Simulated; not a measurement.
## SbAs (honeycomb monolayer): the gap up the ladder of methods

Aim: the gap of SbAs (honeycomb monolayer) at several levels of theory on one structure, with the time that each takes.

Program: an electronic-structure code. Level of theory: density functionals, hybrids and G0W0, plane waves, PAW. Results are calculated unless marked as measured.

### Step 1. The structure

The cell holds 2 atoms: 1 As and 1 Sb. Cell: a = 3.773 Å, b = 3.773 Å, c = 26.200 Å, α = 90.0°, β = 90.0°, γ = 120.0°. Vacuum lies along c.

The structure was relaxed with PBEsol-D3(BJ). The runs that relaxed it are not among those shown. Spin-orbit coupling is left out unless a step names it. The Coulomb interaction is cut off across the vacuum.

### Step 2. PBEsol on the 6×6×1 mesh

Levels along a band path, at the cheap level, show where the edges lie and whether the meshes to come will hold them.

This step: DFT, PBEsol, plane waves, PAW; PAW set soft_1.

Contents of input.yaml:

```yaml
crystal:
  lattice:
    - [3.7728062046, 0.0, 0.0]
    - [-1.8864031023, 3.2673460168, 0.0]
    - [0.0, 0.0, 26.2]
  atoms:
    - { symbol: As, position: [0.3333333333, 0.6666666667, 0.5288420073] }
    - { symbol: Sb, position: [0.6666666667, 0.3333333333, 0.4711579927] }
  periodic: [true, true, false]
kpoints:
  mp_grid: { grid: [6, 6, 1] }
  band_path:
    path:
      - [0, 0, 0]
      - [0.5, 0, 0]
      - [0.3333333333333, 0.3333333333333, 0]
      - [0, 0, 0]
    npoints: 10
hamiltonian:
  xc: pbesol
  pseudopotentials: { kind: paw, paw: { folder: soft_1 }, xc_functional: pbe }
scf:
  occupations: { method: fermi_dirac, width: 0.02 }
  n_extra_bands: 4
output:
  eigenvalues: true
  write_density: true
  write_potential: true
  elf: true
  volumetric_format: npy
```

Command:

```console
dft run input.yaml --threads 8 --pin off --max-ram 17510MiB --backend cpu --events-out ev --progress --plain --runs-dir out
```

Numbers of over 12 decimals in the logs are rounded to 6 here.

Output:

```text
scf.n_extra_bands = 4 over 15 filled bands (N_el = 30.0): the run solves 19 bands
Engine: dft, aarch64-unknown-linux-gnu
Pseudopotentials: kind: paw
Pseudopotential: As, paw, valence charge 15, recommended cutoff 420 eV (normal), soft_1/As.paw
Pseudopotential: Sb, paw, valence charge 15, recommended cutoff 420 eV (normal), soft_1/Sb.paw
Functional definition: PBEsol
  exchange = pbesol_x
  correlation = pbesol_c
Crystal: 2 atoms, lattice volume = 322.969 Å³
Basis set: ecut = 420 eV, 6315 PW (Γ)
Bands: 19, of which v1, the nominal top of the filled ones, is band 15 counted from 1 (14 counted from 0)
Symmetry: 6 space group operations
Space group: P3m1 (ITA 156), of the structure as read, at distance tolerance 6.9e-5 Å
k-points: 7 of 36 (time reversal used)
Non-local potential: As, projectors of the file, l = 0: 2, l = 1: 2, l = 2: 3, l = 3: 1
Non-local potential: Sb, projectors of the file, l = 0: 2, l = 1: 2, l = 2: 2, l = 3: 1
PAW form: soft (Blöchl's): semilocal exchange-correlation on the pseudo side does not see the compensation charge
PAW frozen core: As, regenerated for the run's functional, and the local potential with it (the file was generated under x = pbe(κ = 0.804, μ = 0.219515), c = pbe(β = 0.066725))
PAW frozen core: Sb, regenerated for the run's functional, and the local potential with it (the file was generated under x = pbe(κ = 0.804, μ = 0.219515), c = pbe(β = 0.066725))
PAW one-centre angular grid: As, 590 points (default); XC on 64 Gauss nodes
PAW one-centre angular grid: Sb, 590 points (default); XC on 64 Gauss nodes
Initial density: superposition of atomic densities (neutral atoms: chi_scale 0, normalization atom)
Initial wavefunctions: pseudopotential atomic-orbital guess
Functional: x = pbesol(κ = 0.804, μ = 0.123457), c = pbesol(β = 0.046)
iter 1 solved again at ethr=2.38e-3 eV; its pass at ethr=3.10e-3 eV (dr2=7.15e-1 eV) is discarded
SCF iter   1: F=—  HF=-11221.007795 eV  |F-HF|=—  |Δ(HF+E_count)|=         —  Δρ=1.07e-2  dr2=7.32e-1  ethr=2.38e-3  ⟨swp⟩=1.0  Hψ=1204  notcnv=0
preconditioner: auto → none  [insulator: Δε(μ)=1.550 eV  Ē_g=8.997 eV  σ=0.020 eV  W_gap=1.00  n_scr=14 (ndim 8)  ℏωp=6.5 eV  f_vac=0.772  D(μ)=0.00/eV (n_scr^D=0)  ε∞_Penn≈1.5]
SCF iter   2: F=—  HF=-11221.360717 eV  |F-HF|=—  |Δ(HF+E_count)|=   3.53e-1  Δρ=1.10e-2  dr2=4.37e0  ethr=2.38e-3  ⟨swp⟩=4.9  Hψ=434  notcnv=0  recentre
SCF iter   3: F=—  HF=-11220.934552 eV  |F-HF|=—  |Δ(HF+E_count)|=   4.26e-1  Δρ=7.28e-3  dr2=3.83e-1  ethr=2.38e-3  ⟨swp⟩=4.7  Hψ=415  notcnv=0
SCF iter   4: F=—  HF=-11220.884490 eV  |F-HF|=—  |Δ(HF+E_count)|=   5.01e-2  Δρ=3.98e-3  dr2=4.09e-2  ethr=1.28e-3  ⟨swp⟩=2.9  Hψ=292  notcnv=0
SCF iter   5: F=—  HF=-11220.877439 eV  |F-HF|=—  |Δ(HF+E_count)|=   7.05e-3  Δρ=5.29e-4  dr2=3.08e-3  ethr=1.36e-4  ⟨swp⟩=4.0  Hψ=251  notcnv=0
SCF iter   6: F=—  HF=-11220.877008 eV  |F-HF|=—  |Δ(HF+E_count)|=   4.31e-4  Δρ=2.67e-4  dr2=8.02e-5  ethr=1.03e-5  ⟨swp⟩=3.0  Hψ=223  notcnv=0
SCF iter   7: F=—  HF=-11220.877029 eV  |F-HF|=—  |Δ(HF+E_count)|=   2.08e-5  Δρ=8.39e-5  dr2=1.61e-5  ethr=2.67e-7  ⟨swp⟩=3.6  Hψ=296  notcnv=0
SCF iter   8: F=—  HF=-11220.877028 eV  |F-HF|=—  |Δ(HF+E_count)|=   3.03e-7  Δρ=8.44e-6  dr2=2.53e-7  ethr=5.37e-8  ⟨swp⟩=2.9  Hψ=178  notcnv=0
SCF iter   9: F=-11220.877028 eV  HF=-11220.877028 eV  |F-HF|=1.51e-10  |Δ(HF+E_count)|=   2.38e-8  Δρ=2.83e-6  dr2=1.83e-8  ethr=3.33e-10  ⟨swp⟩=7.1  Hψ=532  notcnv=0
SCF 1 converged in 9 iterations: F = -11220.877028 eV  dr2 = 1.83e-8
[...]
NSCF: frozen V_eff on 31 k-points
WARN: The output density's exchange-correlation potential varies sharply where the density is thin. Do not read a vacuum level from v_tot or v_xc, or from such a field of the output density. On a cell that repeats whose density bears no net charge and no dipole along the vacuum's axis use v_es (v_loc + v_h of the components); under efield.dipole_correction with no amplitude use v_es + v_field, which holds any externa [...]
SCF converged after 9 iterations
Free energy (F): -11220.877028 eV
Harris-Foulkes:  -11220.877028 eV  (|F-HF|=1.51e-10)
Internal energy: -11220.877028 eV  (E = F + TS)
E sigma→0 (E₀):  -11220.877028 eV
Fermi energy:    -4.377919 eV
--- Per-component energies (eV) ---
  E_band       = -836.783338
  E_kinetic    = 259.916400
  E_local      = -40075.527268  (includes V_loc(G=0)·N_el)
  E_nonlocal   = -0.242971
  E_hartree    = 19806.475166
  E_xc         = -167.331356
  E_vxc        = -163.262102  (∫ρ·V_xc dr)
  E_paw        = -6438.876386  (= ΣΔE_a)
  E_vpaw       = -470.618311  (= ΣTr[D̂ρ^β])
  E_aug_tail   = 0.000128  (compensation charges beyond the density's cutoff)
  E_ewald      = 15393.410973
  E_core_change = 1.298285  (= ΣΔE_core)
  E_smearing   = -0.000000  (= −TS)
  E_closure    = -0.000000  (closes the sum)
  Σ components = -11220.877028   (vs F -11220.877028, Δ=0.00e0)
--- Band table (eV; the first three rows and the last of 7) ---
  k-point 0: bands = [... 11 lower, -11.9793, -5.8651, -5.0194, -5.0194, -3.1340, -1.6431, -1.6431, -0.5611]
  k-point 1: bands = [... 11 lower, -11.9245, -7.1296, -5.7082, -5.6467, -2.9450, -1.2705 (-1.2705°), -1.1164, -0.1030]
  k-point 2: bands = [... 11 lower, -12.4317, -8.6232, -6.4888, -5.9566, -3.7144, -1.6315, -0.8599, 0.7355]
  k-point 6: bands = [... 11 lower, -13.6806, -9.2544, -7.2872, -6.8944, -3.5632, -1.3737, -0.6066, 2.2750]
  ° read free of the cell's end (the report's vacuum.weakly_bound_levels)
```

It took 2.1 s on 8 threads of Arm Neoverse V1, shared host; peak memory 0.63 GiB; 14 s of CPU time.

This step gave:

* filled bands: 15
* gap: 1.305 eV
* valence top at: Γ
* conduction bottom at: k = (0.000, 0.333, 0.000)
* least direct gap: 1.885 eV
* cell height: 26.2 Å
* thickness between outer atoms: 1.511 Å
* ionisation potential (top face): 5.179 eV
* electron affinity (top face): 3.874 eV

The gap is indirect, with the least direct gap 0.58 eV higher.

### Step 3. PBEsol+SOC on the 6×6×1 mesh

The many-body steps leave out spin-orbit coupling, so its effect is taken from a two-component run, with twice the bands.

This step: DFT, PBEsol with spin-orbit coupling, plane waves, PAW; PAW set soft_1.

Contents of input.yaml:

```yaml
crystal:
  lattice:
    - [3.7728062046, 0.0, 0.0]
    - [-1.8864031023, 3.2673460168, 0.0]
    - [0.0, 0.0, 26.2]
  atoms:
    - { symbol: As, position: [0.3333333333, 0.6666666667, 0.5288420073] }
    - { symbol: Sb, position: [0.6666666667, 0.3333333333, 0.4711579927] }
  periodic: [true, true, false]
kpoints:
  mp_grid: { grid: [6, 6, 1] }
  band_path:
    path:
      - [0.0, 0.0, 0.0]
      - [0.5, 0.0, 0.0]
      - [0.3333333333, 0.3333333333, 0.0]
      - [0.0, 0.3333333333, 0.0]
    npoints: 1
hamiltonian:
  xc: pbesol
  pseudopotentials: { kind: paw_fr, paw: { folder: soft_1 }, xc_functional: pbe }
scf:
  occupations: { method: fixed }
  n_extra_bands: 8
magnetization:
  noncollinear: true
  spin_orbit: true
output:
  eigenvalues: true
```

Output:

```text
[...]
non-collinear run that drives no moment, with spin-orbit: no starting moment large enough to seed its density (crystal.atoms[].spin), no starting occupations that ask for one, no magnetisation constraint and no magnetic field, so the semilocal B_xc is pinned to zero
Crystal: 2 atoms, lattice volume = 322.969 Å³
Basis set: ecut = 420 eV, 6315 PW (Γ)
Bands: 38, of which v1, the nominal top of the filled ones, is band 30 counted from 1 (29 counted from 0)
Symmetry: 6 space group operations + 6 with time reversal
[...]
k-points: 7 of 36 (time reversal used)
Projection manifold: j_resolved (fully-relativistic pseudo-atomic orbitals)
[...]
SCF iter   8: F=-11223.349955 eV  HF=-11223.349955 eV  |F-HF|=1.29e-10  |Δ(HF+E_count)|=   3.69e-7  Δρ=5.60e-6  dr2=6.54e-8  dr2_m=0.00e0 (ungated)  ethr=3.33e-10  |M|=0.00e0 ∫|m|=0.00e0 μB  |m|>n=0.0e0 m-floor=0.0e0 τ_xc=0.0e0  ⟨swp⟩=24.0  Hψ=2219  notcnv=0
SCF 1 converged in 8 iterations: F = -11223.349955 eV  dr2 = 6.54e-8
[...]
NSCF: frozen V_eff on 4 k-points
SCF converged after 8 iterations
Magnetization: |M| = 0.0000 μB,  M = (+0.0000, +0.0000, +0.0000) μB
Absolute magnetization: 0.0000 μB (∫|m|)
  site 0: m = (+0.0000, +0.0000, +0.0000) μB, |m| = 0.0000 μB  (R = 1.09 Å)
  site 1: m = (+0.0000, +0.0000, +0.0000) μB, |m| = 0.0000 μB  (R = 1.09 Å)
Free energy (F): -11223.349955 eV
[...]
Internal energy: -11223.349955 eV  (E = F + TS)
E sigma→0 (E₀):  -11223.349955 eV
Fermi energy:    -4.842931 eV
[...]
--- Band table (eV; the first three rows and the last of 7) ---
  k-point 0: bands = [... 26 lower, -5.1425, -5.1425, -4.8429, -4.8429, -3.1606, -3.1606, -1.8592 (-1.8592°), -1.8592 (-1.8592°), ... 4 higher]
  k-point 1: bands = [... 26 lower, -5.8567, -5.7919, -5.5296, -5.5287, -2.9764, -2.9500, -1.3842 (-1.3842°), -1.2373 (-1.2373°), ... 4 higher]
  k-point 2: bands = [... 26 lower, -6.5537, -6.5170, -5.9529, -5.8891, -3.7452, -3.6814, -1.6744, -1.6018, ... 4 higher]
  k-point 6: bands = [... 26 lower, -7.3945, -7.2069, -6.9189, -6.8553, -3.6001, -3.5235, -1.4526, -1.2937, ... 4 higher]
  ° read free of the cell's end (the report's vacuum.weakly_bound_levels)
```

It took 5.8 s on 8 threads; peak memory 1.5 GiB; 41 s of CPU time.

Numbers from this step:

* gap: 1.098 eV
* valence top at: Γ
* conduction bottom at: k = (0.000, 0.333, 0.000)
* least direct gap: 1.682 eV
* cell height: 26.2 Å
* thickness between outer atoms: 1.511 Å
* ionisation potential (top face): 5.000 eV
* electron affinity (top face): 3.902 eV

The gap stands −0.21 eV against PBEsol.

### Step 4. HSE06 on the 6×6×1 mesh

HSE06 mixes in a quarter of exact exchange at short range. Exchange couples all pairs of k points, which makes a full band path dear, so levels are read on the mesh and at chosen points.

This step: DFT, HSE06, plane waves, PAW; PAW set soft_1.

input.yaml, the sections that differ from step 3:

```yaml
hamiltonian:
  xc: hse06
  pseudopotentials: { kind: paw, paw: { folder: soft_1 } }
scf:
  occupations: { method: fixed }
  n_extra_bands: 4
output:
  eigenvalues: true
  write_density: true
  write_potential: true
  elf: true
  volumetric_format: npy
# crystal, kpoints: as in step 3
# magnetization: removed
```

Output:

```text
[...]
davidson cushion auto → on  (no smearing: the cushion is to keep the highest requested band from converging to the state above it; pin scf.eigensolver.cushion to override)
Crystal: 2 atoms, lattice volume = 322.969 Å³
Basis set: ecut = 420 eV, 6315 PW (Γ)
Bands: 19, of which v1, the nominal top of the filled ones, is band 15 counted from 1 (14 counted from 0)
[... 1 set-up line as in the run before ...]
[...]
k-points: 7 of 36 (time reversal used)
[...]
--- Band table (eV; the first three rows and the last of 7) ---
  k-point 0: bands = [... 11 lower, -12.9452, -6.2870, -5.3763, -5.3763, -2.7096, -1.2551, -1.2551, -0.5269]
  k-point 1: bands = [... 11 lower, -12.8650, -7.6266, -6.1222, -6.0546, -2.6222, -0.8944, -0.6720, 0.0072]
  k-point 2: bands = [... 11 lower, -13.4055, -9.3110, -6.9844, -6.3786, -3.4747, -1.2559, -0.3890, 0.8339]
  k-point 6: bands = [... 11 lower, -14.7952, -9.9850, -7.8505, -7.4138, -3.3298, -0.9665, -0.1499, 2.5626]
  the weakly bound empty levels are not read free of the cell's end (exact_exchange)
[key lines of the parts left out:]
Free energy (F): -11345.971500 eV
Fermi energy:    -5.376335 eV
```

It took 38 s on 8 threads; peak memory 4.1 GiB; 4.4 min of CPU time.

This step gave:

```
gap                             : 1.902 eV
valence top at                  : Γ
conduction bottom at            : k = (0.000, 0.333, 0.000)
least direct gap                : 2.667 eV
ionisation potential (top face) : 5.551 eV
electron affinity (top face)    : 3.649 eV
```

The gap stands +0.60 eV against PBEsol.

### Step 5. G0W0@PBEsol, 6×6×1 mesh, 476 empty bands, screening to 75 eV, PAW set soft_1 files

Now the one-shot GW correction: screening in the RPA, then the self-energy of the levels asked for. This step takes PAW set soft_1 files.

This step: G0W0 on PBEsol, plane waves, PAW; PAW set soft_1.

Contents of input.yaml:

```yaml
crystal:
  lattice:
    - [3.7728062046, 0.0, 0.0]
    - [-1.8864031023, 3.2673460168, 0.0]
    - [0.0, 0.0, 26.2]
  atoms:
    - { symbol: As, position: [0.3333333333, 0.6666666667, 0.5288420073] }
    - { symbol: Sb, position: [0.6666666667, 0.3333333333, 0.4711579927] }
  periodic: [true, true, false]
kpoints:
  mp_grid: { grid: [6, 6, 1] }
hamiltonian:
  xc: pbesol
  pseudopotentials: { kind: paw, paw: { folder: soft_1 }, xc_functional: pbe }
scf:
  occupations: { method: fixed }
  convergence: { dr2_threshold: 1.0e-10 }
gw:
  n_empty_bands: 476
  ecut_chi: 75.0
  qp_bands: [v2, c2]
  qp_kpoints: band_edges
  screening: { model: contour_deformation }
```

Output:

```text
[...]
Crystal: 2 atoms, lattice volume = 322.969 Å³
Basis set: ecut = 420 eV, 6315 PW (Γ)
Bands: 19, of which v1, the nominal top of the filled ones, is band 15 counted from 1 (14 counted from 0)
[... 1 set-up line as in the run before ...]
[...]
k-points: 7 of 36 (time reversal used)
[...]
1    17     -1.2706    -7.8800    -3.6487   -12.0166  0.7197    -0.7813    -0.7827  root
[...]
6    14     -7.2873   -15.2134     1.8283   -12.9189  0.6678    -7.7644    -7.7535  root
     6    15     -6.8945   -14.9781     1.5679   -12.8769  0.6938    -7.4431    -7.4278  root
     6    16     -3.5632    -7.4038    -3.0984   -10.9033  0.7332    -3.1570    -3.1621  root
     6    17     -1.3737    -7.3216    -3.8810   -11.6177  0.6866    -0.9500    -0.9586  root
[key lines of the parts left out:]
SCF converged after 11 iterations
Free energy (F): -11220.877028 eV
Fermi energy:    -5.019509 eV
```

Elapsed: 2.7 min, on 8 threads; peak memory 7.4 GiB.

Numbers from this step:

```
bands summed                                 : 491
plane waves in the screening matrix          : 499
G0W0 gap on the mesh                         : 2.106 eV
k of the valence top                         : 0, 0, 0
k of the conduction bottom                   : 0, 0.3333, 0
starting gap on the mesh                     : 1.305 eV
least direct G0W0 gap on the computed points : 2.885 eV
```

The gap on the mesh goes from 1.31 eV to 2.11 eV, a correction of +0.80 eV. Between the two edge states, bare exchange in place of the xc potential would open the gap by 4.56 eV, and correlation takes back 3.76 eV.

### Step 6. Gap and cost by level

Times are wall times on 8 threads of Arm Neoverse V1, shared host, good to a factor of about two. G0W0 rows are gaps on the mesh, lowered by the amount that the mesh misses the start's edges, a rough step that assumes the same correction there, and left as they are where G0W0 moved an edge. Each GW time includes its own self-consistent start, and the row with a band path holds that path's cost.

| level | mesh | empty bands, cutoff | gap (eV) | least direct gap (eV) | time |
| --- | --- | --- | --- | --- | --- |
| PBEsol | 6×6×1 | - | 1.30 | 1.89 | 2.1 s |
| PBEsol+SOC | 6×6×1 | - | 1.10 | 1.68 | 5.8 s |
| HSE06 | 6×6×1 | - | 1.90 | 2.67 | 38 s |
| G0W0@PBEsol | 6×6×1 | 476, 75 eV | 2.11 | - | 2.7 min |

### Step 7. What came out

```json
{
 "PBEsol": "1.30 eV",
 "PBEsol+SOC": "1.10 eV",
 "HSE06": "1.90 eV",
 "G0W0@PBEsol": "2.11 eV (491 bands)",
 "how G0W0 is read": "gap on the mesh, lowered by the amount that the mesh misses the start's edges, a rough step that assumes the same correction there",
 "known limits": "not at the basis limit; coarse mesh for a sheet; no spin-orbit coupling"
}
```

**Reading.** The lowest rung within 0.25 eV of G0W0@PBEsol is HSE06 (1.90 eV). Of the functionals, HSE06 lies nearest G0W0@PBEsol (−0.20 eV), at 0.23 times its time. Spin-orbit coupling changes the PBEsol gap by −0.21 eV; only rows marked SOC hold it. Bands and cutoff are finite, so the gap is not at the basis limit. The miss can reach some tenths of an eV and take either sign; the mesh is an error of its own. The mesh in the plane is coarse for a sheet; gap and any exciton binding can still move on denser ones.

[Paths, hosts, dates, memory and timing lines, banners, echoed tables and standing remarks are left out of the program output.]

[Logs are printed without paths, hosts, clocks, repeated set-up lines and the standing remarks that a program may print on its own settings, such as how far it seeks lower states.]

[Runs of the session that timed out or met a known fault of the program may be left out.]

[Cells called generated may have been cut or substituted from an entry of the Crystallography Open Database or the Materials Project.]

[Hosts, paths, dates, database ids (printed as entryN), source tags and the programs' standing remarks are cut or masked in the printed files.]
